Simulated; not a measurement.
# Y on Co(0001): change of the work function

How does one ordered layer of Y (top site) change the work function of Co(0001), and what dipole does each adsorbate carry?

Method: plane-wave DFT, PBE, built-in PAW, in the first sound run; inputs show where later runs differ.

### Step 1. Starting point

The cell holds 4 atoms: 4 Co. Cell: a = 2.510 Å, b = 2.510 Å, c = 24.107 Å, α = 90.0°, β = 90.0°, γ = 60.0°. Vacuum lies along c.

### Step 2. The clean slab

The bare slab comes first, as the zero from which every change is counted. The two lowest layers are held at bulk places and the upper ones relax. The dipole correction removes the false field that a one-sided slab makes across the periodic vacuum, so each face gets a flat vacuum level of its own.

input.yaml

```yaml
crystal:
  lattice:
    - [2.51, 0.0, 0.0]
    - [1.255, 2.1737237635, 0.0]
    - [0.0, 0.0, 24.10683]
  atoms:
    - { symbol: Co, position: [0.6666666667, 0.6666666667, 0.3733381784], spin: 1.7 }
    - { symbol: Co, position: [0.0, 0.0, 0.4577793928], spin: 1.7 }
    - { symbol: Co, position: [0.6666666667, 0.6666666667, 0.5422206072], spin: 1.7 }
    - { symbol: Co, position: [0.0, 0.0, 0.6266618216], spin: 1.7 }
magnetization:
  spin_polarized: true
kpoints:
  mp_grid: { grid: [14, 14, 1] }
hamiltonian:
  xc: pbe
scf:
  occupations: { method: fermi_dirac, width: 0.1 }
  convergence: { dr2_threshold: 1.0e-08 }
efield:
  axis: 3
  dipole_correction: true
  ramp_position: 0.97
  ramp_width: 0.06
relax:
  f_tol: 0.02
  max_steps: 60
  constraints: [{ sites: [0, 1] }]
output:
  write_potential: true
  write_density: true
  volumetric_format: npy
```

Started as:

```sh
dft run input.yaml --threads 4 --pin off --max-ram 12288MiB --backend cpu --events-out ev --progress --plain --runs-dir out
```

Numbers of over 12 decimals in the logs are rounded to 6 here.

Output:

```text
Engine: dft, x86_64-unknown-linux-gnu
Pseudopotentials: kind: paw
Pseudopotential: Co, paw, valence charge 17, recommended cutoff 420 eV (normal), Co.paw
Functional definition: PBE
  parameter kappa = 0.804
  parameter beta = 0.066725
  exchange = pbe_x(kappa = kappa, mu = beta*pi^2/3)
  correlation = pbe_c(beta = beta)
Crystal: 4 atoms, lattice volume = 131.528 Å³
Basis set: ecut = 420 eV, 2559 PW (Γ), exchange–correlation on 36×36×324 points (8 copies of the dense FFT grid, shifted against one another)
Bands: 45, of which v1, the nominal top of the filled ones, is band 34 counted from 1 (33 counted from 0)
Symmetry: 6 space group operations
k-points: 24 of 196 (time reversal used)
Non-local potential: Co, projectors of the file, l = 0: 3, l = 1: 2, l = 2: 3, l = 3: 1
PAW form: soft (Blöchl's): semilocal exchange-correlation on the pseudo side does not see the compensation charge
PAW one-centre angular grid: Co, 590 points (default); XC on 64 Gauss nodes
Initial density: superposition of atomic densities (neutral atoms: chi_scale 0, normalization atom)
Starting moments: Σ|m| = 6.8 μB on 4 of 4 sites
Initial wavefunctions: pseudopotential atomic-orbital guess
Functional: x = pbe(κ = 0.804, μ = 0.219515), c = pbe(β = 0.066725)
SCF iter   1: F=—  HF=-20501.301652 eV  |F-HF|=—  |Δ(HF+E_count)|=         —  Δρ=4.96e-2 (↑1.05e-2 ↓4.96e-2)  dr2=5.46e0  dr2_m=7.33e-1  M=6.868 μB ∫|m|=7.073 μB  β_m=1.00  ethr=3.10e-3  p=0.000 e·Å  D=5.24e-13 V/Å  ΔV_dip=-0.00 eV  dr2_dipole=9.13e-8  V_vac-E_F(+/−)=7.43/7.43 eV  ⟨swp⟩=11.7  Hψ=11324  notcnv=0  defer=18
Mixer restart at iter 1: flushing history
efield: sawtooth ramp at fractional position 0.9700 (set: `efield.ramp_position`, or a place that a band, a saddle search or an elastic batch's reference lends), width 0.0600; the density the first Hamiltonian is built on has a dipole p = 0.000 e·Å; the dipole correction subtracts the counter field D = 5.24e-13 V/Å, which shifts the + side's vacuum level by -0.00 eV against the − side's; the planar-averaged density in the ramp window peaks in size at 9.3e-6 e/Å³
preconditioner: auto → LDOS  [metal: Δε(μ)=0.016 eV  Ē_g=6.897 eV  σ=0.100 eV  W_gap=0.04  n_scr=18 (ndim 8)  ℏωp=19.4 eV  f_vac=0.597  D(μ)=4.52/eV (n_scr^D=18)]
spin=Collinear: LDOS preconditioning applied to the charge; magnetization (m = ρ↑ − ρ↓) channel mixes plain (no charge-response kernel on spin).
SCF iter   2: F=—  HF=-20500.655876 eV  |F-HF|=—  |Δ(HF+E_count)|=   6.46e-1  Δρ=1.22e-2 (↑1.22e-2 ↓7.38e-3)  dr2=4.59e-1  dr2_m=7.10e-2  M=6.883 μB ∫|m|=7.353 μB  β_m=0.34  ethr=3.10e-3  p=-0.000 e·Å  D=-1.63e-5 V/Å  ΔV_dip=0.00 eV  dr2_dipole=1.11e-8  V_vac-E_F(+/−)=6.49/6.49 eV  ⟨swp⟩=2.8  Hψ=3897  notcnv=0  defer=52
density mixer auto → msr1: a metal under ldos (density of states about μ 3.21 of a free-electron gas's, 18 screened modes)
SCF iter   3: F=—  HF=-20501.971550 eV  |F-HF|=—  |Δ(HF+E_count)|=    1.32e0  Δρ=4.67e-3 (↑4.67e-3 ↓4.44e-3)  dr2=8.61e-2  dr2_m=1.49e-2  M=6.885 μB ∫|m|=7.435 μB  β_m=0.48  ethr=6.75e-4  p=-0.000 e·Å  D=-1.71e-5 V/Å  ΔV_dip=0.00 eV  dr2_dipole=4.97e-9  V_vac-E_F(+/−)=5.88/5.88 eV  ⟨swp⟩=3.0  Hψ=3741  notcnv=0  defer=51
SCF iter   4: F=—  HF=-20502.967194 eV  |F-HF|=—  |Δ(HF+E_count)|=         —  Δρ=4.94e-3 (↑4.94e-3 ↓2.72e-3)  dr2=4.38e-2  dr2_m=6.00e-3  M=6.911 μB ∫|m|=7.579 μB  β_m=0.48  ethr=1.27e-4  p=-0.000 e·Å  D=-1.78e-7 V/Å  ΔV_dip=0.00 eV  dr2_dipole=1.53e-8  V_vac-E_F(+/−)=5.25/5.25 eV  ⟨swp⟩=3.2  Hψ=4762  notcnv=0  defer=53
SCF iter   5: F=—  HF=-20503.129318 eV  |F-HF|=—  |Δ(HF+E_count)|=   1.62e-1  Δρ=2.40e-3 (↑1.64e-3 ↓2.40e-3)  dr2=1.32e-2  dr2_m=1.29e-3  M=6.846 μB ∫|m|=7.537 μB  β_m=0.67  ethr=6.44e-5  p=-0.000 e·Å  D=-4.34e-6 V/Å  ΔV_dip=0.00 eV  dr2_dipole=4.56e-10  V_vac-E_F(+/−)=5.09/5.09 eV  ⟨swp⟩=2.3  Hψ=3991  notcnv=0  defer=62
SCF iter   6: F=—  HF=-20503.158768 eV  |F-HF|=—  |Δ(HF+E_count)|=   2.95e-2  Δρ=9.35e-4 (↑7.53e-4 ↓9.35e-4)  dr2=2.47e-3  dr2_m=1.20e-4  M=6.815 μB ∫|m|=7.517 μB  β_m=0.82  ethr=1.94e-5  p=0.000 e·Å  D=1.06e-6 V/Å  ΔV_dip=-0.00 eV  dr2_dipole=6.12e-9  V_vac-E_F(+/−)=5.03/5.03 eV  ⟨swp⟩=2.2  Hψ=3795  notcnv=0  defer=62
SCF iter   7: F=—  HF=-20503.161773 eV  |F-HF|=—  |Δ(HF+E_count)|=   3.00e-3  Δρ=5.24e-4 (↑5.24e-4 ↓4.70e-4)  dr2=9.86e-4  dr2_m=1.08e-5  M=6.800 μB ∫|m|=7.510 μB  β_m=0.72  ethr=3.63e-6  p=-0.000 e·Å  D=-7.10e-6 V/Å  ΔV_dip=0.00 eV  dr2_dipole=4.29e-8  V_vac-E_F(+/−)=5.00/5.00 eV  ⟨swp⟩=2.5  Hψ=4216  notcnv=0  defer=64
SCF iter   8: F=—  HF=-20503.161721 eV  |F-HF|=—  |Δ(HF+E_count)|=   5.22e-5  Δρ=1.95e-4 (↑1.19e-4 ↓1.95e-4)  dr2=6.26e-5  dr2_m=5.90e-6  M=6.798 μB ∫|m|=7.512 μB  β_m=0.69  ethr=1.45e-6  p=0.000 e·Å  D=1.86e-6 V/Å  ΔV_dip=-0.00 eV  dr2_dipole=2.10e-9  V_vac-E_F(+/−)=4.99/4.99 eV  ⟨swp⟩=2.6  Hψ=4109  notcnv=0  defer=65
SCF iter   9: F=—  HF=-20503.161728 eV  |F-HF|=—  |Δ(HF+E_count)|=   7.31e-6  Δρ=4.50e-5 (↑3.21e-5 ↓4.50e-5)  dr2=6.00e-6  dr2_m=5.14e-7  M=6.797 μB ∫|m|=7.513 μB  β_m=0.68  ethr=9.20e-8  p=-0.000 e·Å  D=-8.08e-7 V/Å  ΔV_dip=0.00 eV  dr2_dipole=2.20e-9  V_vac-E_F(+/−)=4.98/4.98 eV  ⟨swp⟩=2.3  Hψ=3197  notcnv=0  defer=65
SCF iter  10: F=—  HF=-20503.161731 eV  |F-HF|=—  |Δ(HF+E_count)|=   2.72e-6  Δρ=1.32e-5 (↑1.16e-5 ↓1.32e-5)  dr2=1.96e-7  dr2_m=1.34e-7  M=6.797 μB ∫|m|=7.513 μB  β_m=0.75  ethr=8.82e-9  p=0.000 e·Å  D=8.30e-7 V/Å  ΔV_dip=-0.00 eV  dr2_dipole=4.05e-11  V_vac-E_F(+/−)=4.98/4.98 eV  ⟨swp⟩=2.4  Hψ=3732  notcnv=0  defer=65
SCF iter  11: F=—  HF=-20503.161731 eV  |F-HF|=—  |Δ(HF+E_count)|=   3.92e-7  Δρ=1.31e-5 (↑4.19e-6 ↓1.31e-5)  dr2=1.86e-7  dr2_m=4.98e-8  M=6.796 μB ∫|m|=7.513 μB  β_m=0.85  ethr=2.89e-10  p=-0.000 e·Å  D=-1.86e-6 V/Å  ΔV_dip=0.00 eV  dr2_dipole=3.55e-9  V_vac-E_F(+/−)=4.98/4.98 eV  ⟨swp⟩=3.0  Hψ=4464  notcnv=0  defer=65
SCF iter  12: F=—  HF=-20503.161731 eV  |F-HF|=—  |Δ(HF+E_count)|=   5.81e-8  Δρ=7.08e-6 (↑4.47e-6 ↓7.08e-6)  dr2=1.24e-7  dr2_m=1.15e-8  M=6.796 μB ∫|m|=7.513 μB  β_m=0.76  ethr=2.73e-10  p=0.000 e·Å  D=3.39e-6 V/Å  ΔV_dip=-0.00 eV  dr2_dipole=1.53e-8  V_vac-E_F(+/−)=4.98/4.98 eV  ⟨swp⟩=2.0  Hψ=3014  notcnv=0  defer=65
SCF iter  13: F=—  HF=-20503.161731 eV  |F-HF|=—  |Δ(HF+E_count)|=   2.41e-8  Δρ=2.29e-6 (↑2.29e-6 ↓2.01e-6)  dr2=1.55e-8  dr2_m=2.05e-9  M=6.796 μB ∫|m|=7.513 μB  β_m=0.68  ethr=1.82e-10  p=-0.000 e·Å  D=-1.36e-6 V/Å  ΔV_dip=0.00 eV  dr2_dipole=1.23e-9  V_vac-E_F(+/−)=4.98/4.98 eV  ⟨swp⟩=2.1  Hψ=3182  notcnv=0  defer=65
[...]
preconditioner: auto → LDOS  [metal: Δε(μ)=0.064 eV  Ē_g=6.722 eV  σ=0.100 eV  W_gap=0.16  n_scr=12 (ndim 8)  ℏωp=19.4 eV  f_vac=0.612  D(μ)=3.70/eV (n_scr^D=16)]
spin=Collinear: LDOS preconditioning applied to the charge; magnetization (m = ρ↑ − ρ↓) channel mixes plain (no charge-response kernel on spin).
SCF iter   2: F=—  HF=-20503.184989 eV  |F-HF|=—  |Δ(HF+E_count)|=   9.00e-5  Δρ=1.22e-4 (↑1.22e-4 ↓1.20e-4)  dr2=2.99e-4  dr2_m=1.19e-6  M=6.772 μB ∫|m|=7.474 μB  β_m=0.31  ethr=1.39e-6  p=0.002 e·Å  D=2.51e-3 V/Å  ΔV_dip=-0.06 eV  dr2_dipole=1.15e-4  V_vac-E_F(+/−)=4.94/5.00 eV  ⟨swp⟩=2.1  Hψ=3197  notcnv=0  defer=79
density mixer auto → msr1: a metal under ldos (density of states about μ 2.81 of a free-electron gas's, 18 screened modes)
SCF iter   3: F=—  HF=-20503.184989 eV  |F-HF|=—  |Δ(HF+E_count)|=   3.77e-8  Δρ=1.23e-4 (↑1.23e-4 ↓6.41e-5)  dr2=7.86e-5  dr2_m=5.03e-6  M=6.772 μB ∫|m|=7.474 μB  β_m=0.43  ethr=4.39e-7  p=0.002 e·Å  D=2.39e-3 V/Å  ΔV_dip=-0.06 eV  dr2_dipole=2.54e-5  V_vac-E_F(+/−)=4.94/4.99 eV  ⟨swp⟩=1.6  Hψ=2360  notcnv=0  defer=79
SCF iter   4: F=—  HF=-20503.185003 eV  |F-HF|=—  |Δ(HF+E_count)|=   1.40e-5  Δρ=5.55e-5 (↑5.01e-5 ↓5.55e-5)  dr2=2.16e-5  dr2_m=2.47e-6  M=6.773 μB ∫|m|=7.475 μB  β_m=0.50  ethr=1.16e-7  p=0.002 e·Å  D=2.44e-3 V/Å  ΔV_dip=-0.06 eV  dr2_dipole=6.13e-6  V_vac-E_F(+/−)=4.93/4.99 eV  ⟨swp⟩=1.9  Hψ=2645  notcnv=0  defer=79
SCF iter   5: F=—  HF=-20503.185011 eV  |F-HF|=—  |Δ(HF+E_count)|=   8.64e-6  Δρ=5.18e-5 (↑5.18e-5 ↓3.23e-5)  dr2=9.20e-7  dr2_m=2.00e-6  M=6.773 μB ∫|m|=7.476 μB  β_m=0.64  ethr=3.18e-8  p=0.002 e·Å  D=2.48e-3 V/Å  ΔV_dip=-0.06 eV  dr2_dipole=2.20e-7  V_vac-E_F(+/−)=4.93/4.99 eV  ⟨swp⟩=2.0  Hψ=3042  notcnv=0  defer=79
SCF iter   6: F=—  HF=-20503.185015 eV  |F-HF|=—  |Δ(HF+E_count)|=   3.55e-6  Δρ=2.49e-5 (↑2.49e-5 ↓7.63e-6)  dr2=7.40e-7  dr2_m=1.74e-7  M=6.774 μB ∫|m|=7.476 μB  β_m=0.62  ethr=1.35e-9  p=0.002 e·Å  D=2.51e-3 V/Å  ΔV_dip=-0.06 eV  dr2_dipole=1.45e-8  V_vac-E_F(+/−)=4.93/4.99 eV  ⟨swp⟩=2.9  Hψ=4244  notcnv=0  defer=79
SCF iter   7: F=—  HF=-20503.185015 eV  |F-HF|=—  |Δ(HF+E_count)|=   1.94e-7  Δρ=8.76e-6 (↑7.69e-6 ↓8.76e-6)  dr2=3.09e-7  dr2_m=2.25e-8  M=6.774 μB ∫|m|=7.476 μB  β_m=0.56  ethr=1.09e-9  p=0.002 e·Å  D=2.51e-3 V/Å  ΔV_dip=-0.06 eV  dr2_dipole=6.06e-8  V_vac-E_F(+/−)=4.93/4.99 eV  ⟨swp⟩=2.1  Hψ=3789  notcnv=0  defer=79
SCF iter   8: F=—  HF=-20503.185015 eV  |F-HF|=—  |Δ(HF+E_count)|=   5.31e-8  Δρ=3.59e-6 (↑3.59e-6 ↓2.00e-6)  dr2=1.12e-8  dr2_m=8.55e-9  M=6.774 μB ∫|m|=7.476 μB  β_m=0.67  ethr=4.54e-10  p=0.002 e·Å  D=2.51e-3 V/Å  ΔV_dip=-0.06 eV  dr2_dipole=7.29e-10  V_vac-E_F(+/−)=4.93/4.99 eV  ⟨swp⟩=2.6  Hψ=3582  notcnv=0  defer=79
SCF iter   9: F=—  HF=-20503.185015 eV  |F-HF|=—  |Δ(HF+E_count)|=   3.41e-8  Δρ=1.91e-6 (↑1.79e-6 ↓1.91e-6)  dr2=1.44e-8  dr2_m=1.35e-9  M=6.774 μB ∫|m|=7.476 μB  β_m=0.54  ethr=1.64e-11  p=0.002 e·Å  D=2.51e-3 V/Å  ΔV_dip=-0.06 eV  dr2_dipole=2.51e-11  V_vac-E_F(+/−)=4.93/4.99 eV  ⟨swp⟩=2.7  Hψ=4081  notcnv=0  defer=79
SCF iter  10: F=—  HF=-20503.185015 eV  |F-HF|=—  |Δ(HF+E_count)|=   4.07e-9  Δρ=6.89e-7 (↑6.89e-7 ↓5.71e-7)  dr2=3.19e-10  dr2_m=3.21e-10  M=6.774 μB ∫|m|=7.476 μB  β_m=0.63  ethr=1.64e-11  p=0.002 e·Å  D=2.51e-3 V/Å  ΔV_dip=-0.06 eV  dr2_dipole=5.13e-12  V_vac-E_F(+/−)=4.93/4.99 eV  ⟨swp⟩=2.1  Hψ=3510  notcnv=0  defer=79
SCF iter  11: F=-20503.185015 eV  HF=-20503.185015 eV  |F-HF|=5.29e-9  |Δ(HF+E_count)|=   5.83e-9  Δρ=8.12e-7 (↑4.94e-7 ↓8.12e-7)  dr2=5.19e-9  dr2_m=1.32e-10  M=6.774 μB ∫|m|=7.476 μB  ethr=1.00e-12  p=0.002 e·Å  D=2.51e-3 V/Å  ΔV_dip=-0.06 eV  dr2_dipole=1.46e-9  V_vac-E_F(+/−)=4.93/4.99 eV  ⟨swp⟩=6.3  Hψ=12689  notcnv=0
SCF 4 converged in 11 iterations: F = -20503.185015 eV  dr2 = 5.19e-9
relax step   4: F+E_penalty+E_count = -20503.18501476 eV  Δ(F+E_penalty+E_count) = -2.550e-4 eV  max|allowed force component| = 6.112e-3 eV/Å  Δτ_max = 0.0078 Å  (11 SCF iters, accepted)
NSCF: frozen V_eff on 24 k-points
the band table was solved once a step of the walk had ended and its energy, with any forces and stress, was formed, with the checks that follow a solve (11847 applications of the Hamiltonian). They found nothing against the state; the energy, forces and stress were not computed again (output.eigenvalues in the input reference)
WARN: The output density's exchange-correlation potential varies sharply where the density is thin. Do not read a vacuum level from v_tot or v_xc, or from such a field of the output density. On a cell that repeats whose density bears no net charge and no dipole along the vacuum's axis use v_es (v_loc + v_h of the components); under efield.dipole_correction with no amplitude use v_es + v_field, which holds any externa [...]
SCF converged after 11 iterations
Magnetization: 6.7737 μB (37.3869 up, 30.6131 down)
Absolute magnetization: 7.4788 μB (∫|ρ↑−ρ↓|, with the PAW one-centre terms)
Spin contamination: 0.1479 ħ² per cell (⟨S²⟩ above its minimum at these occupations)
Per-site moments (μB) at R_I (Å): [(1.806746, 1.030734), (1.746841, 1.030734), (1.732019, 1.000957), (1.780767, 1.000957)]
Free energy (F): -20503.185015 eV
Harris-Foulkes:  -20503.185015 eV  (|F-HF|=5.29e-9)
Internal energy: -20503.056442 eV  (E = F + TS)
E sigma→0 (E₀):  -20503.120729 eV
Entropy (-TS):   -0.128572 eV (-32.143 meV/atom)
Fermi energy:    2.952847 eV
Dipole field:    D = 0.002571 V/Å  (p = 0.001869 e·Å, saw-weighted, corrected)
Work function:   Φ+ = 4.9295 eV   Φ− = 4.9915 eV
Levels:          The Fermi level and band energies are counted from a zero that moves with the ramp; work functions are not
--- Per-component energies (eV) ---
  E_band       = -2041.884009
  E_kinetic    = 1808.885662
  E_local      = -151295.520558  (includes V_loc(G=0)·N_el)
  E_nonlocal   = 1821.401992
  E_hartree    = 74199.137760
  E_xc         = -632.266264
  E_vxc        = -815.559017  (∫ρ·V_xc dr)
  E_paw        = -6063.666949  (= ΣΔE_a)
  E_vpaw       = -1959.374116  (= ΣTr[D̂ρ^β])
  E_aug_tail   = 0.000301  (compensation charges beyond the density's cutoff)
  E_efield     = 0.000002  (sawtooth field / dipole correction)
  E_vefield    = 0.002948  (∫n·V_field dr)
  E_ewald      = 59658.971610
  E_smearing   = -0.128572  (= −TS)
  E_closure    = -0.000000  (closes the sum)
  Σ components = -20503.185015   (vs F -20503.185015, Δ=0.00e0)
--- Forces (eV/Å), atoms counted from 1 ---
  atom   1  Co     0.00000000     0.00000000     0.49638996
  atom   2  Co    -0.00000000     0.00000000    -0.49476598
  atom   3  Co    -0.00000000     0.00000000     0.00447109
  atom   4  Co     0.00000000    -0.00000000    -0.00611202
  max |Σ_I F_I| component: 1.70e-5 eV/Å
--- Band table (eV; the first three rows and the last of 48) ---
  k-point 0 ↑: bands = [... 30 lower, 0.6085, 1.1345, 1.1345, 1.5275, 1.5275, 1.8880, 1.8880, 2.0261, ... 7 higher]
  k-point 1 ↑: bands = [... 30 lower, 0.6754, 1.0700, 1.1111, 1.4478, 1.5110, 1.5771, 1.7882, 1.8878, ... 7 higher]
  k-point 2 ↑: bands = [... 30 lower, 0.8513, 0.8617, 1.1005, 1.1098, 1.4364, 1.4794, 1.8850, 1.9938, ... 7 higher]
  k-point 23 ↓: bands = [... 30 lower, 3.1175, 3.6966, 3.7526, 3.7979, 3.9285, 3.9879, 7.8890, 8.4576, ... 7 higher]
--- Relaxed structure (4 steps of the walk, 4 accepted, 0 SCFs on fresh bases) ---
  F+E_penalty+E_count = -20503.18501476 eV   max|allowed force component| = 6.112e-3 eV/Å
  atoms:
    - { symbol: Co, position: [0.666667, 0.666667, 0.373338] }
    - { symbol: Co, position: [0.0, 0.0, 0.4577793928] }
    - { symbol: Co, position: [0.666667, 0.666667, 0.542676] }
    - { symbol: Co, position: [-3.999954526040764e-18, 0, 0.623413] }
```

Elapsed: 53 s, on 4 threads of Intel Xeon Platinum 8259CL at 2.50GHz (Skylake/Cascade Lake), shared host; peak memory 0.64 GiB; 3.3 min of CPU time.

Step by step:

| step | energy less that of the first step (eV) | largest force component (eV/Å) |
| --- | --- | --- |
| 1 | 0.0000 | 0.4824 |
| 2 | -0.0152 | 0.3175 |
| 3 | -0.0230 | 0.0621 |
| 4 | -0.0233 | 0.0061 |

Forces are held to the 6 operations that the run works with; a distortion that breaks them can't arise in this run.

The atoms that moved most (Å):

| atom | dx | dy | dz | length |
| --- | --- | --- | --- | --- |
| Co4 | 0.000 | 0.000 | -0.078 | 0.078 |
| Co3 | 0.000 | 0.000 | 0.011 | 0.011 |

The relaxed structure:

```cif
data_structure
_symmetry_space_group_name_H-M 'P 1'
_symmetry_Int_Tables_number 1
_cell_length_a 2.5100
_cell_length_b 2.5100
_cell_length_c 24.1068
_cell_angle_alpha 90.000
_cell_angle_beta 90.000
_cell_angle_gamma 60.000
_cell_volume 131.53
loop_
_atom_site_label
_atom_site_type_symbol
_atom_site_fract_x
_atom_site_fract_y
_atom_site_fract_z
_atom_site_occupancy
Co1 Co 0.66667 0.66667 0.37334 1
Co2 Co 0.00000 0.00000 0.45778 1
Co3 Co 0.66667 0.66667 0.54268 1
Co4 Co 0.00000 0.00000 0.62341 1
```

Numbers from this step:

* energy at zero smearing: -20503.1207 eV
* total moment: 6.774 μB
* site moments: 1.807, 1.747, 1.732, 1.781 μB
* work function, upper face: 4.929 eV
* work function, lower face: 4.991 eV
* dipole along the normal: 0.001869 e·Å
* step between the vacuum levels: -0.06197 eV

Running mean over 2.03561 Å of the planar mean; the ramp of the sawtooth is left out. Table of electron's electrostatic potential energy less the Fermi level by z:

| z (Å) | electron's electrostatic potential energy less the Fermi level (eV) |
| --- | --- |
| 3.0 | 4.99 |
| 3.5 | 4.99 |
| 4.0 | 4.99 |
| 4.5 | 4.99 |
| 5.0 | 4.99 |
| 5.5 | 4.97 |
| 6.0 | 4.93 |
| 6.5 | 4.77 |
| 7.0 | 4.21 |
| 7.5 | 1.91 |
| 8.0 | -3.45 |
| 8.5 | -8.57 |
| 9.0 | -10.3 |
| 9.5 | -10.5 |
| 10.0 | -10.5 |
| 10.5 | -10.5 |
| 11.0 | -10.6 |
| 11.5 | -10.5 |
| 12.0 | -10.4 |
| 12.5 | -10.5 |
| 13.0 | -10.6 |
| 13.5 | -11.1 |
| 14.0 | -11.5 |
| 14.5 | -11.2 |
| 15.0 | -10.4 |
| 15.5 | -8.78 |
| 16.0 | -3.82 |
| 16.5 | 1.66 |
| 17.0 | 4.09 |
| 17.5 | 4.69 |
| 18.0 | 4.86 |
| 18.5 | 4.91 |
| 19.0 | 4.92 |
| 19.5 | 4.93 |
| 20.0 | 4.93 |
| 20.5 | 4.93 |
| 21.0 | 4.93 |

Site moment by atom:

| atom | site moment (μB) |
| --- | --- |
| Co1 | 1.81 |
| Co2 | 1.75 |
| Co3 | 1.73 |
| Co4 | 1.78 |

The relaxation took 4 steps and lowered the energy by 0.023 eV; the largest force on the free atoms ends at 0.0061 eV/Å.

The work function of the upper face is 4.93 eV.

(Continued in part 2 of 5.)

[Logs are printed without paths, hosts, clocks, repeated set-up lines and the standing remarks that a program may print on its own settings, such as how far it seeks lower states.]

[Hosts, paths, dates, database ids (printed as entryN), source tags and the programs' standing remarks are cut or masked in the printed files.]

[Maps of the electrostatic potential energy from the program leave out the sawtooth potential of an applied field or a dipole correction, so their vacuum need not be flat; planar profiles and work functions include it.]
